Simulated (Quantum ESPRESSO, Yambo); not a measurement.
# Excitons of PtS2 (1T monolayer): kernels and approximations, part 2 of 2

How far does the k mesh set the exciton binding of PtS2 (1T monolayer)?

Quantum ESPRESSO 7.5 and Yambo 5.3.0; PBE and many-body steps on it, plane waves. Known limits of the many-body steps: not at the basis limit; d states lean on the start; bindings not settled in the k mesh.

So far. Step 15 (Empty states on the mesh, 12×12×1 mesh, 52 bands): On this mesh the gap is 1.736 eV. Step 17 (k mesh (12×12×1)): The lowest state lies at 2.131 eV, 0.945 eV under the direct gap.

### 18. Empty states on the mesh, 15×15×1 mesh, 52 bands

This step: Quantum ESPRESSO 7.5; DFT, PBE with spin-orbit coupling, plane waves, norm-conserving pseudopotentials.

File pw.in:

```
&control
  calculation = 'nscf'
  prefix = 'x'
  outdir = 'o'
  pseudo_dir = 'pseudo'
/
&system
  ibrav = 0
  nat = 3
  ntyp = 2
  ecutwfc = 76.0
  nbnd = 52
  force_symmorphic = .true.
  noncolin = .true.
  lspinorb = .true.
/
&electrons
  conv_thr = 1e-9
  electron_maxstep = 80
  diago_full_acc = .true.
  diago_thr_init = 5e-6
/
ATOMIC_SPECIES
  Pt 195.08 Pt.upf
  S 32.06 S.upf
CELL_PARAMETERS angstrom
  3.5735305101 -0.0000000000 0.0000000000
  -1.7867652550 3.0947682029 0.0000000000
  0.0000000000 0.0000000000 15.0000000000
ATOMIC_POSITIONS crystal
  Pt 0.0000000000 0.0000000000 0.5000000000
  S 0.3333333333 0.6666666667 0.5818569087
  S 0.6666666667 0.3333333333 0.4181430913
K_POINTS automatic
  15 15 1 0 0 0
```

Run with:

```
$ OMP_NUM_THREADS=1 mpirun -n 8 pw.x -nk 4 -in pw.in > pw.out
```

Run time: 38 s. Hardware: 8 MPI ranks of Arm Neoverse V2, shared host; peak memory 1.1 GiB.

This step gave:

| Item | Value |
| --- | --- |
| gap | 1.789 eV |
| k of the valence top | 0.0667, 0.1333, 0 |
| k of the conduction bottom | 0, 0.2667, 0 |
| least direct gap | 1.840 eV |
| k points computed | 27 |
| lowest point of the top converged band, above the valence top | 10.53 eV |

On this mesh the gap is 1.789 eV.

### 19. Conversion and set-up

This step: Yambo 5.3.0; conversion and set-up on PBE with spin-orbit coupling, plane waves, norm-conserving pseudopotentials.

Run with:

```
$ (cd o/x.save; p2y > p2y.log; mv SAVE ../..); yambo > setup.log
```

### 20. k mesh (15×15×1)

This step: Bethe-Salpeter equation on PBE with a scissors shift with spin-orbit coupling, plane waves, norm-conserving pseudopotentials.

File bse12.in:

```
optics
bss
bse
em1s
dipoles
rim_cut
rim_w
RandQpts= 3000000
RandGvec= 100 RL
CUTGeo= "slab z"
RandGvecW= 9 RL
Chimod= "HARTREE"
BSKmod= "SEX"
BSEmod= "resonant"
BSSmod= "d"
BSENGexx= 30 Ry
BSENGBlk= 4 Ry
% BSEQptR
 1 | 1 |
%
% BSEBands
 25 | 34 |
%
% BEnRange
 0 | 6 | eV
%
% BDmRange
 0.1 | 0.1 | eV
%
BEnSteps= 121
% BLongDir
 1 | 0 | 0 |
%
% BndsRnXs
 1 | 52 |
%
NGsBlkXs= 4 Ry
% LongDrXs
 1 | 1 | 0 |
%
% KfnQP_E
 1.228 | 1.0 | 1.0 |
%
WRbsWF
```

Run with:

```
$ OMP_NUM_THREADS=4 mpirun -n 2 yambo -F bse12.in -J bse12 -C bse12 > bse12.log
```

Numbers from this step:

```
transitions in the window                                      : 5400
direct gap of the transition levels                            : 3.068 eV
lowest state                                                   : 2.167 eV
first strong exciton (over a fiftieth of the strongest listed) : 2.201 eV
binding of the lowest state below the direct gap               : 0.9010 eV
```

The lowest state lies at 2.167 eV, 0.901 eV under the direct gap.

The Im polarisability of the sheet has structure finer than the step of the table below, so its rows give means over 0.2 eV, whole bins alone (the curve runs from 0 to 6 eV). Peaks (eV: height): BSE 2.45: 38.8; no electron-hole interaction 3.45: 21.8, 3.80: 21.2.

Sheet polarisability (bohr); field along x; broadening 0.1 eV; transition window only. Limits: finite bands, cutoff and mesh; d states lean on the start; exciton not shown settled in the k mesh. Im polarisability of the sheet against photon energy; means over each step:

| photon energy (eV) | BSE | no electron-hole interaction |
| --- | --- | --- |
| 0.2 | 0.176 | 0.0855 |
| 0.4 | 0.209 | 0.0959 |
| 0.6 | 0.251 | 0.108 |
| 0.8 | 0.309 | 0.123 |
| 1.0 | 0.390 | 0.142 |
| 1.2 | 0.509 | 0.166 |
| 1.4 | 0.697 | 0.196 |
| 1.6 | 1.02 | 0.236 |
| 1.8 | 1.68 | 0.290 |
| 2.0 | 3.44 | 0.366 |
| 2.2 | 11.1 | 0.482 |
| 2.4 | 34.5 | 0.671 |
| 2.6 | 27.7 | 1.02 |
| 2.8 | 21.8 | 1.88 |
| 3.0 | 15.8 | 5.24 |
| 3.2 | 12.5 | 14.3 |
| 3.4 | 9.77 | 21.1 |
| 3.6 | 8.59 | 18.2 |
| 3.8 | 8.04 | 20.2 |
| 4.0 | 5.74 | 16.0 |
| 4.2 | 5.33 | 14.8 |
| 4.4 | 4.35 | 14.7 |
| 4.6 | 3.46 | 11.5 |
| 4.8 | 2.61 | 9.07 |
| 5.0 | 1.65 | 8.48 |
| 5.2 | 0.884 | 6.95 |
| 5.4 | 0.502 | 5.66 |
| 5.6 | 0.312 | 4.82 |
| 5.8 | 0.223 | 3.63 |

The window of bands is narrower than in the first exciton run, so this row is not like for like with it.

### 21. The runs together

| run | mesh | transitions | broadening (eV) | direct gap (eV) | lowest state (eV) | binding (eV) | tallest peak (eV) | height |
| --- | --- | --- | --- | --- | --- | --- | --- | --- |
| excitons | 6×6×1 | 3456 | 0.1 | 3.230 | 2.085 | 1.144 | 2.30 | 35.8 |
| levels from G0W0 | 6×6×1 | 1152 | 0.1 | 3.230 | 2.124 | 1.106 | 2.80 | 36.1 |
| beyond Tamm-Dancoff | 6×6×1 | 1152 | 0.1 | 3.230 | 2.097 | 1.132 | 2.30 | 33.2 |
| finite momentum (q 2) | 6×6×1 | 1152 | 0.1 | - | 2.127 | - | 4.60 | 0.348 |
| finite momentum (q 3) | 6×6×1 | 1152 | 0.1 | - | 2.105 | - | 5.20 | 0.372 |
| RPA with local fields (no direct term) | 6×6×1 | 3456 | 0.1 | 3.230 | - | - | 3.85 | 19.0 |
| k mesh (9×9×1) | 9×9×1 | 3240 | 0.1 | 3.033 | 2.079 | 0.953 | 2.40 | 41.3 |
| k mesh (12×12×1) | 12×12×1 | 4608 | 0.1 | 3.076 | 2.131 | 0.945 | 2.45 | 39.8 |
| k mesh (15×15×1) | 15×15×1 | 5400 | 0.1 | 3.068 | 2.167 | 0.901 | 2.45 | 38.8 |

### 22. What came out

| Quantity | Value |
| --- | --- |
| excitons | lowest state 2.085 eV (not settled in the k mesh) |
| levels from G0W0 | lowest state 2.124 eV (not settled in the k mesh) |
| beyond Tamm-Dancoff | lowest state 2.097 eV (not settled in the k mesh) |
| finite momentum (q 2) | lowest state 2.127 eV (not settled in the k mesh) |
| finite momentum (q 3) | lowest state 2.105 eV (not settled in the k mesh) |
| RPA with local fields (no direct term) | tallest peak 3.9 eV |
| k mesh (9×9×1) | lowest state 2.079 eV (not settled in the k mesh) |
| k mesh (12×12×1) | lowest state 2.131 eV (not settled in the k mesh) |
| k mesh (15×15×1) | lowest state 2.167 eV (not settled in the k mesh) |

**Reading.** On the 6×6×1 mesh the lowest exciton lies at 2.085 eV, 1.144 eV below the direct gap. That state is dark or weak; the first strong one lies at 2.113 eV. Bindings below are those of the lowest state. Levels from G0W0, against «excitons (6×6×1)»: the lowest state moves by +0.038 eV (keys changed: BSEBands, KfnQP_E, BEnSteps, BEnRange and the band window). Beyond Tamm-Dancoff, against «excitons (6×6×1)»: the lowest state moves by +0.012 eV (keys changed: BSEBands, BSEmod, BEnSteps, BEnRange and the band window). Finite momentum (q 2), against «excitons (6×6×1)»: the lowest state moves by +0.042 eV (keys changed: BSEBands, BSEQptR, BEnSteps, BEnRange and the band window). Finite momentum (q 3), against «excitons (6×6×1)»: the lowest state moves by +0.019 eV (keys changed: BSEBands, BSEQptR, BEnSteps, BEnRange and the band window). RPA with local fields (no direct term), against «excitons (6×6×1)»: the tallest peak goes from 2.30 eV to 3.85 eV (keys changed: BSKmod, BSSmod and BSHayTrs). k mesh (9×9×1), against «excitons (6×6×1)»: the lowest state moves by −0.006 eV (keys changed: BndsRnXs, NGsBlkXs, BSEBands, BSENGBlk, BEnSteps, BEnRange, the mesh and the band window). k mesh (12×12×1), against «k mesh (9×9×1)»: the lowest state moves by +0.051 eV (keys changed: BSEBands, BEnSteps, BEnRange, the mesh and the band window). k mesh (15×15×1), against «k mesh (12×12×1)»: the lowest state moves by +0.036 eV (keys changed: BSEBands, the mesh and the band window). A rigid shift treats all transitions alike. In the G0W0 table the openings from the upper filled bands to the empty bands at the same k run from +1.23 to +1.56 eV (median +1.41), where the shift is +1.23 eV, so peaks stand off by such differences. Lines within a few meV of each other can be one level split by numerical noise, or distinct levels. Screening is static and electronic alone, and only transitions inside the band window count. With d states at the gap, one-shot GW leans hard on its start.

[Paths, hosts, dates, memory and timing lines, banners, echoed tables and standing remarks are left out of the program output.]

[Logs are printed without paths, hosts, clocks, repeated set-up lines and the standing remarks that a program may print on its own settings, such as how far it seeks lower states.]

[Runs of the session that timed out or met a known fault of the program may be left out.]

[Hosts, paths, dates, database ids (printed as entryN), source tags and the programs' standing remarks are cut or masked in the printed files.]
